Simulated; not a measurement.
# Simulated STM of WGe2N4, 2 layers, AA', part 3 of 4

Wanted: filled- and empty-state images of WGe2N4, 2 layers, AA'.

Plane-wave DFT, PBE-D3(BJ), built-in PAW (the session's first sound run).

So far, decay constant at -2 V (Å⁻¹): step 3 (images and spectra) 1.21.

## 4. Another functional: hamiltonian.xc = "r2scan"

This step: plane-wave DFT, r2SCAN, built-in PAW; Tersoff-Hamann images, but for the change named below.

The geometry is kept and the functional is r2SCAN; other changes against the main runs: but for the change named below files, cutoff 420 → 500 and no dispersion term, which doesn't act on the electrons.

The input, input.yaml:

```yaml
crystal:
  lattice:
    - [2.9981597521, 0.0, 0.0]
    - [-1.4990798761, 2.5964825099, 0.0]
    - [0.0, 0.0, 34.6692057016]
  atoms:
    - { symbol: "N", position: [0.0, 0.0, 0.2451743508] }
    - { symbol: Ge, position: [0.3333333333, 0.6666666667, 0.2635033172] }
    - { symbol: "N", position: [0.3333333333, 0.6666666667, 0.3176514701] }
    - { symbol: W, position: [0.0, 0.0, 0.3529130177] }
    - { symbol: "N", position: [0.3333333333, 0.6666666667, 0.3881665584] }
    - { symbol: Ge, position: [0.3333333333, 0.6666666667, 0.4422688517] }
    - { symbol: "N", position: [0.0, 0.0, 0.4603400932] }
    - { symbol: "N", position: [0.3333333333, 0.6666666667, 0.5396599068] }
    - { symbol: Ge, position: [0.0, 0.0, 0.5577311483] }
    - { symbol: "N", position: [0.0, 0.0, 0.6118334416] }
    - { symbol: W, position: [0.3333333333, 0.6666666667, 0.6470869823] }
    - { symbol: "N", position: [0.0, 0.0, 0.6823485299] }
    - { symbol: Ge, position: [0.0, 0.0, 0.7364966828] }
    - { symbol: "N", position: [0.3333333333, 0.6666666667, 0.7548256492] }
kpoints:
  mp_grid: { grid: [24, 24, 1] }
hamiltonian:
  xc: r2scan
scf:
  occupations: { method: fermi_dirac, width: 0.05 }
  convergence: { dr2_threshold: 1.0e-09 }
  n_extra_bands: 22
efield:
  axis: 3
  dipole_correction: true
  ramp_position: 0.97
  ramp_width: 0.06
output:
  band_densities: [{ e_range: [-2.0, 0] }, { e_range: [0, 2.0] }]
  write_potential: true
  write_density: true
  volumetric_format: npy
```

Started as:

```bash
$ dft run input.yaml --threads 4 --pin off --max-ram 6144MiB --backend cpu --events-out ev --progress --plain --runs-dir out
```

Numbers of over 12 decimals in the logs are rounded to 6 here.

Log:

```text
[...]
Crystal: 14 atoms, lattice volume = 269.888 Å³
Basis set: ecut = 500 eV, 6955 PW (Γ), exchange–correlation on 96×96×1024 points (64 copies of the dense FFT grid, shifted against one another)
Bands: 84, of which v1, the nominal top of the filled ones, is band 62 counted from 1 (61 counted from 0)
Symmetry: 6 space group operations
k-points: 61 of 576 (time reversal used)
[...]
SCF iter   1: F=—  HF=-41089.137553 eV  |F-HF|=—  |Δ(HF+E_count)|=         —  Δρ=7.73e-3  dr2=1.55e-1  dr2_τ=9.60e-1  ethr=1.77e-3  p=0.000 e·Å  D=3.92e-15 V/Å  ΔV_dip=-0.00 eV  dr2_dipole=2.58e-7  V_vac-E_F(+/−)=5.32/5.32 eV  ⟨swp⟩=7.3  Hψ=21631  notcnv=0  defer=383
[...]
SCF iter  15: F=-41089.427011 eV  HF=-41089.427011 eV  |F-HF|=4.00e-10  |Δ(HF+E_count)|=  3.06e-10  Δρ=1.17e-7  dr2=1.26e-10  dr2_τ=3.35e-12  ethr=1.00e-12  p=-0.000 e·Å  D=-5.03e-7 V/Å  ΔV_dip=0.00 eV  dr2_dipole=1.25e-11  V_vac-E_F(+/−)=4.73/4.73 eV  ⟨swp⟩=4.2  Hψ=11592  notcnv=0
SCF 1 converged in 15 iterations: F = -41089.427011 eV  dr2 = 1.26e-10
[...]
SCF converged after 15 iterations
an eigenvalue changed by more than its tolerance at an iteration that met the thresholds in force, so the SCF went on 2 times, its first undamped step at iteration 14: the last check found none over its tolerance
Free energy (F): -41089.427011 eV
[...]
Internal energy: -41089.427011 eV  (E = F + TS)
E sigma→0 (E₀):  -41089.427011 eV
Entropy (-TS):   -0.000000 eV (-0.000 meV/atom)
Fermi energy:    6.177565 eV
Dipole field:    D = 0.000004 V/Å  (p = 0.000005 e·Å, saw-weighted, corrected)
Work function:   Φ+ = 4.7346 eV   Φ− = 4.7347 eV
[...]
--- Band table (eV; the first three rows and the last of 61) ---
  k-point 0: bands = [... 58 lower, 2.7853, 3.3634, 5.1584, 5.3841, 7.6383, 7.7182, 7.7888, 7.9355, ... 18 higher]
  k-point 1: bands = [... 58 lower, 2.8942, 3.3851, 5.1964, 5.3918, 7.6716, 7.7430, 7.7468, 7.9312, ... 18 higher]
  k-point 2: bands = [... 58 lower, 3.0063, 3.4036, 5.2301, 5.3548, 7.5632, 7.7039, 7.8914, 8.0679, ... 18 higher]
  k-point 60: bands = [... 58 lower, 3.0867, 3.0867, 4.7159, 4.7208, 6.9230, 6.9230, 9.1953, 9.2516, ... 18 higher]
--- Band densities, each state counted as filled ---
  window                                       electrons  max residual (eV)  cut levels
  e_range: [-2, 0]                              1.895833             1.9e-6           0
  e_range: [0, 2]                               4.152778             4.1e-4           0
```

Elapsed: 1.9 min, on 4 threads of Arm Neoverse V2, shared host; peak memory 2.5 GiB; 7.4 min of CPU time.

This step gave:

* dipole along the normal: 5.37e-6 e·Å
* decay constant at -2 V: 1.236 Å⁻¹
* decay constant at +2 V: 0.9645 Å⁻¹

Tip height over the top atom over a1 and a2. Constant current at the density 1.513e-05 e/Å^3, sample bias -2 V.

Ten even steps from '0' (2.42 Å) to '9' (2.59 Å):
```
222334455666666554433222
223345566777776655433222
233455677788777655433222
334566788888887665433222
345567889999887655433223
345678899999887654332223
456788999999887654322223
456789999999876543322233
567789999998776543222234
567889999988765432111234
567889999887654321111234
567788888776543211111234
567788887765432110011234
566777776654321000001234
556666665543210000001234
455565554432110000011234
445555443321100000011233
344444333211100000111233
333333322211110011112223
333333222211111111122223
222222222222222222222222
222222223333333333322222
222223333444444443333222
222233344555555544333222
```
Columns: a1 from 0 to 0.958; rows upwards: a2 from 0 to 0.958.

Tip height over the top atom over a1 and a2. Constant current at the density 2.534e-04 e/Å^3, sample bias +2 V.

Values in Å, 12 rows by 16 columns, each cell a mean:
```
2.515 2.514 2.512 2.511 2.509 2.508 2.506 2.506 2.506 2.506 2.508 2.509 2.511 2.513 2.514 2.514
2.511 2.512 2.513 2.515 2.516 2.516 2.517 2.517 2.517 2.516 2.515 2.513 2.512 2.512 2.511 2.511
2.507 2.510 2.515 2.518 2.522 2.524 2.524 2.524 2.521 2.518 2.514 2.511 2.507 2.505 2.504 2.505
2.503 2.508 2.516 2.521 2.525 2.527 2.527 2.524 2.519 2.513 2.506 2.500 2.495 2.493 2.494 2.497
2.499 2.507 2.516 2.522 2.526 2.526 2.523 2.518 2.510 2.502 2.492 2.485 2.480 2.480 2.484 2.490
2.497 2.507 2.516 2.521 2.523 2.522 2.515 2.508 2.496 2.486 2.476 2.470 2.467 2.469 2.477 2.485
2.498 2.507 2.515 2.519 2.518 2.513 2.504 2.494 2.481 2.471 2.461 2.458 2.458 2.464 2.475 2.485
2.501 2.509 2.514 2.515 2.511 2.504 2.493 2.482 2.468 2.460 2.453 2.452 2.457 2.465 2.477 2.489
2.505 2.510 2.513 2.511 2.504 2.496 2.484 2.473 2.463 2.457 2.454 2.456 2.464 2.472 2.485 2.495
2.510 2.513 2.512 2.509 2.501 2.492 2.481 2.473 2.466 2.462 2.463 2.467 2.476 2.484 2.495 2.503
2.514 2.514 2.511 2.507 2.500 2.493 2.485 2.480 2.476 2.476 2.478 2.483 2.490 2.497 2.505 2.510
2.515 2.514 2.511 2.508 2.503 2.499 2.495 2.492 2.491 2.492 2.495 2.498 2.503 2.507 2.512 2.514
```
Columns: a1 from 0 to 0.958; rows upwards: a2 from 0 to 0.958.

The gap is 1.53 eV.

## 5. Another functional: hamiltonian.xc = "rpbe"

This step: plane-wave DFT, RPBE, built-in PAW; Tersoff-Hamann images, but for the change named below.

The geometry is kept and the functional is RPBE; other changes against the main runs: but for the change named below files and no dispersion term, which doesn't act on the electrons.

input.yaml: that of step 4 with these lines changed.

```diff
@@ -23,3 +23,3 @@
 hamiltonian:
-  xc: r2scan
+  xc: rpbe
 scf:
```

Log:

```text
[...]
Crystal: 14 atoms, lattice volume = 269.888 Å³
Basis set: ecut = 420 eV, 5107 PW (Γ)
Bands: 84, of which v1, the nominal top of the filled ones, is band 62 counted from 1 (61 counted from 0)
Symmetry: 6 space group operations
k-points: 61 of 576 (time reversal used)
[...]
SCF iter   1: F=—  HF=-41084.432913 eV  |F-HF|=—  |Δ(HF+E_count)|=         —  Δρ=5.05e-3  dr2=1.50e-1  ethr=1.77e-3  p=-0.000 e·Å  D=-7.76e-15 V/Å  ΔV_dip=0.00 eV  dr2_dipole=2.33e-10  V_vac-E_F(+/−)=5.10/5.10 eV  ⟨swp⟩=7.3  Hψ=22548  notcnv=0  defer=348
[...]
SCF iter  12: F=-41084.424437 eV  HF=-41084.424437 eV  |F-HF|=1.46e-10  |Δ(HF+E_count)|=  3.71e-10  Δρ=2.55e-7  dr2=3.72e-10  ethr=1.00e-12  p=0.000 e·Å  D=8.79e-7 V/Å  ΔV_dip=-0.00 eV  dr2_dipole=5.20e-11  V_vac-E_F(+/−)=4.44/4.44 eV  ⟨swp⟩=2.2  Hψ=9049  notcnv=0
SCF 1 converged in 12 iterations: F = -41084.424437 eV  dr2 = 3.72e-10
[...]
SCF converged after 12 iterations
Free energy (F): -41084.424437 eV
[...]
Internal energy: -41084.424437 eV  (E = F + TS)
E sigma→0 (E₀):  -41084.424437 eV
Entropy (-TS):   -0.000000 eV (-0.000 meV/atom)
Fermi energy:    6.449060 eV
Dipole field:    D = -0.000007 V/Å  (p = -0.000011 e·Å, saw-weighted, corrected)
Work function:   Φ+ = 4.4382 eV   Φ− = 4.4379 eV
[...]
--- Band table (eV; the first three rows and the last of 61) ---
  k-point 0: bands = [... 58 lower, 3.2266, 3.7802, 5.4248, 5.6560, 7.5992, 7.6678, 7.7932, 7.9061, ... 18 higher]
  k-point 1: bands = [... 58 lower, 3.3319, 3.8028, 5.4736, 5.6740, 7.6703, 7.7172, 7.7289, 7.8967, ... 18 higher]
  k-point 2: bands = [... 58 lower, 3.4425, 3.8230, 5.5312, 5.6589, 7.6016, 7.7179, 7.8574, 8.0284, ... 18 higher]
  k-point 60: bands = [... 58 lower, 3.5299, 3.5300, 5.0632, 5.0679, 7.1729, 7.1730, 9.2393, 9.2843, ... 18 higher]
--- Band densities, each state counted as filled ---
  window                                       electrons  max residual (eV)  cut levels
  e_range: [-2, 0]                              2.458333             3.0e-6           0
  e_range: [0, 2]                               5.340278             5.0e-4           0
```

The job ended after 52 s (4 threads; peak memory 1.8 GiB; 3.4 min of CPU time).

Numbers from this step:

| Item | Value |
| --- | --- |
| dipole along the normal | -1.11e-5 e·Å |
| decay constant at -2 V | 1.185 Å⁻¹ |
| decay constant at +2 V | 0.9376 Å⁻¹ |

Tip height over the top atom over a1 and a2. Constant current at the density 2.361e-05 e/Å^3, sample bias -2 V.

Ten even steps from '_' (2.39 Å) to '@' (2.60 Å):
```
------======++++****************++++======------
----====++++******##########******++++====------
--====++++****####%%%%%%%%####****++++====------
====++++**####%%%%%%%%%%%%%%####**++++====------
====++**####%%%%@@@@@@@@%%%%####**++====--------
==++****##%%%%@@@@@@@@@@%%%%##****++====------==
==++**##%%%%@@@@@@@@@@@@%%%%##**++====--------==
++****##%%@@@@@@@@@@@@@@%%##****++==----::----==
++**##%%%%@@@@@@@@@@@@%%%%##**++==--::::::::--==
++**##%%%%@@@@@@@@@@%%%%##**++==--::::::::::--==
++**##%%%%@@@@@@@@%%%%##**++==--::::....::::--==
++**##%%%%%%%%%%%%%%##**++==--::..........::--==
++**####%%%%%%%%####**++==--::....____....::--==
++****##########****++==--::....______....::--==
++******####******++==--::....________....::--==
++++**********++++==--::....__________....::--==
==++++++++++++====--::::..____________..::::--==
====++++++======--::::....__________....::::--==
==============----::::................::::----==
==========------::::::::..........::::::::------
------------------::::::::::::::::::::----------
------------------------------------------------
------------============================--------
--------========++++++++++++++++++========------
```
Columns: a1 from 0 to 0.958; rows upwards: a2 from 0 to 0.958.

Tip height over the top atom over a1 and a2. Constant current at the density 5.176e-04 e/Å^3, sample bias +2 V.

Values in Å, 12 rows by 16 columns, each cell a mean:
```
2.51 2.51 2.51 2.51 2.51 2.51 2.52 2.52 2.52 2.52 2.51 2.51 2.51 2.51 2.51 2.51
2.51 2.51 2.52 2.52 2.53 2.53 2.54 2.54 2.54 2.53 2.53 2.52 2.51 2.51 2.50 2.50
2.51 2.51 2.53 2.53 2.54 2.55 2.55 2.55 2.54 2.54 2.52 2.51 2.50 2.50 2.50 2.50
2.50 2.52 2.53 2.54 2.55 2.56 2.56 2.55 2.54 2.53 2.51 2.50 2.49 2.48 2.48 2.49
2.50 2.52 2.54 2.55 2.55 2.56 2.55 2.54 2.52 2.51 2.49 2.48 2.47 2.46 2.47 2.48
2.50 2.52 2.54 2.54 2.55 2.55 2.53 2.52 2.50 2.48 2.46 2.45 2.44 2.45 2.46 2.48
2.50 2.52 2.53 2.54 2.53 2.53 2.51 2.49 2.47 2.45 2.44 2.43 2.43 2.44 2.46 2.48
2.50 2.52 2.52 2.52 2.52 2.51 2.49 2.47 2.45 2.43 2.42 2.42 2.43 2.44 2.46 2.48
2.50 2.51 2.52 2.51 2.50 2.49 2.47 2.46 2.44 2.43 2.42 2.43 2.44 2.45 2.47 2.49
2.51 2.51 2.51 2.50 2.49 2.48 2.47 2.45 2.44 2.44 2.44 2.45 2.46 2.47 2.49 2.50
2.51 2.51 2.50 2.50 2.49 2.48 2.47 2.47 2.46 2.46 2.47 2.47 2.48 2.49 2.50 2.50
2.51 2.51 2.51 2.50 2.50 2.50 2.49 2.49 2.49 2.49 2.49 2.50 2.50 2.50 2.51 2.51
```
Columns: a1 from 0 to 0.958; rows upwards: a2 from 0 to 0.958.

The gap is 1.50 eV.

## 6. The same run with other settings

This step: plane-wave DFT, PBE-D3(BJ), built-in PAW; Tersoff-Hamann images.

A run with a changed input: it repeats the earlier run that gave the images with kpoints.mp_grid.grid from [24, 24, 1] to [6, 6, 1]; its output block differs too.

input.yaml: that of step 5 with these lines changed.

```diff
@@ -21,5 +21,6 @@
 kpoints:
-  mp_grid: { grid: [24, 24, 1] }
+  mp_grid: { grid: [6, 6, 1] }
 hamiltonian:
-  xc: rpbe
+  xc: pbe
+  dispersion: d3bj
 scf:
```

Log:

```text
[...]
Crystal: 14 atoms, lattice volume = 269.888 Å³
Basis set: ecut = 420 eV, 5107 PW (Γ)
Bands: 84, of which v1, the nominal top of the filled ones, is band 62 counted from 1 (61 counted from 0)
Symmetry: 6 space group operations
k-points: 7 of 36 (time reversal used)
[...]
SCF iter   1: F=—  HF=-41028.042625 eV  |F-HF|=—  |Δ(HF+E_count)|=         —  Δρ=4.84e-3  dr2=1.46e-1  ethr=1.77e-3  p=-0.000 e·Å  D=-7.76e-15 V/Å  ΔV_dip=0.00 eV  dr2_dipole=2.09e-7  V_vac-E_F(+/−)=5.27/5.27 eV  ⟨swp⟩=7.3  Hψ=2550  notcnv=0  defer=49
[...]
SCF iter  12: F=-41028.031660 eV  HF=-41028.031660 eV  |F-HF|=5.02e-10  |Δ(HF+E_count)|=  1.89e-10  Δρ=3.75e-7  dr2=6.84e-10  ethr=1.00e-12  p=-0.000 e·Å  D=-1.35e-6 V/Å  ΔV_dip=0.00 eV  dr2_dipole=1.35e-10  V_vac-E_F(+/−)=4.67/4.67 eV  ⟨swp⟩=12.7  Hψ=2598  notcnv=0
SCF 1 converged in 12 iterations: F = -41028.031660 eV  dr2 = 6.84e-10
[...]
SCF converged after 12 iterations
Free energy (F): -41028.031660 eV
[...]
Internal energy: -41028.031660 eV  (E = F + TS)
E sigma→0 (E₀):  -41028.031660 eV
Entropy (-TS):   -0.000000 eV (-0.000 meV/atom)
Fermi energy:    6.231436 eV
Dipole field:    D = 0.000012 V/Å  (p = 0.000018 e·Å, saw-weighted, corrected)
Work function:   Φ+ = 4.6666 eV   Φ− = 4.6670 eV
[...]
--- Band table (eV; the first three rows and the last of 7) ---
  k-point 0: bands = [... 58 lower, 3.0804, 3.6528, 5.2677, 5.5060, 7.4318, 7.5024, 7.6341, 7.7439, ... 18 higher]
  k-point 1: bands = [... 58 lower, 3.2978, 3.5870, 5.1047, 5.1166, 7.4552, 7.6284, 7.9384, 8.0997, ... 18 higher]
  k-point 2: bands = [... 58 lower, 2.8575, 3.0725, 4.2173, 4.2503, 7.7535, 7.8434, 8.1601, 8.2773, ... 18 higher]
  k-point 6: bands = [... 58 lower, 3.4111, 3.4111, 4.9175, 4.9225, 7.0256, 7.0256, 9.0524, 9.1227, ... 18 higher]
--- Band densities, each state counted as filled ---
  window                                       electrons  max residual (eV)  cut levels
  e_range: [-2, 0]                              3.333333             2.9e-6           0
  e_range: [0, 2]                               5.444444             3.3e-4           0
```

Wall time 5.7 s (4 threads); peak memory 0.81 GiB; 22 s of CPU time.

```csv
quantity,this run,earlier run,difference
decay constant at -2 V (Å⁻¹),1.225,1.206,0.019
"corrugation at -2 V, setpoint from 2.5 Å (Å)",0.2571,0.2095,0.048
decay constant at +2 V (Å⁻¹),0.9722,0.9676,0.0046
"corrugation at +2 V, setpoint from 2.5 Å (Å)",0.1298,0.1378,-0.0080
```

What moves beyond 0.01 in its unit (for the dipole 0.5 % and 5e-5 e·Å, for corrugations under 0.1 Å a tenth of their size): corrugation at -2 V, setpoint from 2.5 Å (+0.0476 Å) and decay constant at -2 V (+0.0192 Å⁻¹).

The change shows in the results, which are not taken further.

(Part 3 of 4 ends here.)

[Logs are printed without paths, hosts, clocks, repeated set-up lines and the standing remarks that a program may print on its own settings, such as how far it seeks lower states.]

[Hosts, paths, dates, database ids (printed as entryN), source tags and the programs' standing remarks are cut or masked in the printed files.]
